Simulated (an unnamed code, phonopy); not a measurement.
## GaSn (hypothetical): pressure against volume, fitted and tested on a withheld row

System: GaSn (hypothetical), 1 Sn and 1 Ga in the cell, space group Fm-3m. From the study “GaSn (hypothetical, Fm-3m): phonons against volume”.

Method: DFT PBEsol, scalar-relativistic, plane waves, PAW (unnamed code). Settings shared by all rows: cutoff 420 eV. Imaginary modes appear at V/V0 = 0.97, 0.985, 1, 1.015, 1.03 and 1.05, so too few stable volumes remain for a free-energy fit. In a metal soft modes also hang on the k-mesh and the smearing, which were not converged here.

Computed values, one withheld:

| volume (Å³/atom) | pressure (GPa) |
| --- | --- |
| 22.277 | 1.871 |
| 22.622 | ? |
| 22.966 | 0.009 |
| 23.311 | -0.779 |
| 23.655 | -1.491 |
| 24.114 | -2.359 |

What pressure should the row at volume = 22.622 Å³/atom hold? Fit a suitable law to the other rows.

**Law.** The bulk modulus is B = −dP/d ln V, and it changes with volume, so the pressure is fitted as a parabola in u = ln(V/23.311). In symbols, P = c0 + c1 u + c2 u², with pressure in GPa.

**Fit.** Least squares on 5 rows gives c0 = -0.78106, c1 = -51.527 and c2 = 151.022.

```
volume (Å³/atom)          u  computed      fit  computed − fit
          22.277  -0.045371     1.871   1.8676          0.0034
          22.966   -0.01491     0.009   0.0208         -0.0118
          23.311          0    -0.779  -0.7811          0.0021
          23.655   0.014649    -1.491  -1.5035          0.0125
          24.114   0.033867    -2.359  -2.3529         -0.0061
```

At V = 23.311, where u = 0, the slope gives B = −dP/d ln V = 51.5 GPa. The fit crosses zero pressure at u = -0.0145, V = 22.97 Å³/atom.

**Prediction.** At volume = 22.622 Å³/atom, u = -0.030002, so the law predicts 0.9008 GPa. The computed value is 0.890 GPa, 0.0108 below the prediction (1.2 % of it). The row lies between fitted rows, so this is an interpolation. The miss is 1.3 times the rms residual of the fit, 0.0083.

Wall times in the study that this comes from, which may hold more runs than are used here (unnamed code, PBEsol, GaSn, 2 atoms, cutoff 420 eV), all on 4 threads of Arm Neoverse V2, shared host:

| run | k-mesh | q-mesh | runs | wall time |
| --- | --- | --- | --- | --- |
| SCF | 8×8×8 | – | 1 | 0.42 s |
| cell relaxation | 8×8×8 | – | 1 | 4.2 s |
| cell relaxation | 12×12×12 | – | 2 | 2.5 to 3.3 s each |
| DFPT phonons | 12×12×12 | 4×4×4 | 6 | 4.9 to 5.5 min each |
| SCF | 12×12×12 | – | 5 | 0.84 to 0.97 s each |

[Logs are printed without paths, hosts, clocks, repeated set-up lines and the standing remarks that a program may print on its own settings, such as how far it seeks lower states.]

[Hosts, paths, dates, database ids (printed as entryN), source tags and the programs' standing remarks are cut or masked in the printed files.]

[A step with changed settings may run another functional than the one named; its input shows which.]
